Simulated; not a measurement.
# A thicker film of BN (110) from two thinner ones

In a field along its normal an insulating film takes a dipole p. Written as a length, p/(ε₀AE), it should grow by 1 − 1/ε for each ångström added.

**Method.** Plane waves with PAW datasets (the program's set soft_2), r2SCAN; zincblende films relaxed at a bulk in-plane lattice constant near the measured one, then held in weak fields of both signs with a dipole correction (A is the cell's area, E the outer field).

```
     run  distance between the outer atoms (Å)  p/(ε₀AE) (Å)
 5 units                                 5.103         5.734
 8 units                                 8.923         8.716
12 units                                14.027             ?
```

Q: Estimate the withheld value from the rows shown.

Two rows fix a line: slope = (8.716 − 5.734) / (8.923 − 5.103) = 0.7806, intercept 1.7507. That slope means ε = 1/(1 − 0.7806) = 4.56. At 14.027 it gives 0.7806 × 14.027 + 1.7507 = 12.700 Å, beyond the rows fitted. Rounding of the rows alone allows about ±0.003 Å there; two rows can't show whether the line holds.

The run itself gives 12.668 Å: a miss of −0.032 Å, or 0.3 % of the value. The length is met to within 1 %, though ε is more sensitive than the length: the two thickest films give ε = 4.43.

Caveats: This is the electronic response alone. A unit is one step of the cut along the normal (a plane, a pair of planes or a cell), and the layers relax along it, away from their bulk spacing where the functional's lattice constant differs from the one held.

Wall times in the study that this comes from, which may hold more runs than are used here (r2SCAN, BN, k-mesh 10×8×1, cutoff 500 eV), all on 4 threads of Arm Neoverse V1, shared host:

| run | atoms | runs | wall time |
| --- | --- | --- | --- |
| relaxation of atoms | 10 | 3 | 52 to 89 s each |
| SCF | 10 | 3 | 18 to 20 s each |
| relaxation of atoms | 16 | 1 | 2.4 min |
| SCF | 16 | 3 | 35 to 36 s each |
| relaxation of atoms | 24 | 3 | 2.7 to 4.7 min each |
| SCF and DOS | 24 | 1 | 77 s |
| SCF | 24 | 2 | 70 to 71 s each |

[Logs are printed without paths, hosts, clocks, repeated set-up lines and the standing remarks that a program may print on its own settings, such as how far it seeks lower states.]
